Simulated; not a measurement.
# Calculated records

```xyz
22
Lattice="2.950 0.000 0.000 -1.475 2.555 0.000 0.000 0.000 66.860" Properties=species:S:1:pos:R:3 subject="I(V) of Ti(0001) / 6.0 Å vacuum / Ti(0001)" method="plane-wave DFT, PBE, PAW files; density and current solved under bias between two reservoirs (Landauer), atoms on ideal sites; PAW set soft_1 (and 1 further level or step)" program="unnamed code" settings_of_one_run="cutoff 420 eV, 8×8×1 k-mesh, Fermi-Dirac occupations, smearing width 0.1 eV, left face Ti(0001), right face Ti(0001), gap 6 A, plane to plane, PAW set soft 1" cost="1 run, 27 min in all on 4 threads of Arm Neoverse V2, shared host (the runs of this entry)" notes="The program’s warnings: xc potential rough in thin density. The current falls between 1 and 1.5 V, a negative differential conductance; with so few voltages its onset is rough. The program’s estimate of what unresolved edges and levels may hide is 0.27 times the current at worst; it passes a fifth at 1.5 V, so those currents, and ratios taken from them, are uncertain by as much. 1 further run is left out: refused by the program, or repeats without effect or without named leads." conductance_at_0_v="1.0e14 S/m²" current_density_at_0p3_v="1.23e13 A/m²" current_density_at_0p6_v="2.18e13 A/m²" current_density_at_1_v="5.54e13 A/m²" current_density_at_1p5_v="3.45e13 A/m²" current_density_at_2_v="3.36e13 A/m²" voltage_drop_at_2_v="1.95 V"
Ti    0.000    1.703    7.000
Ti    1.475    0.852    9.343
Ti    0.000    1.703   11.686
Ti    1.475    0.852   14.029
Ti    0.000    1.703   16.372
Ti    1.475    0.852   18.715
Ti    0.000    1.703   21.058
Ti    1.475    0.852   23.401
Ti    0.000    1.703   25.744
Ti    1.475    0.852   28.087
Ti    0.000    1.703   30.430
Ti    0.000    1.703   36.430
Ti    1.475    0.852   38.773
Ti    0.000    1.703   41.116
Ti    1.475    0.852   43.459
Ti    0.000    1.703   45.802
Ti    1.475    0.852   48.145
Ti    0.000    1.703   50.488
Ti    1.475    0.852   52.831
Ti    0.000    1.703   55.174
Ti    1.475    0.852   57.517
Ti    0.000    1.703   59.860
```

[Logs are printed without paths, hosts, clocks, repeated set-up lines and the standing remarks that a program may print on its own settings, such as how far it seeks lower states.]

[Hosts, paths, dates, database ids (printed as entryN), source tags and the programs' standing remarks are cut or masked in the printed files.]
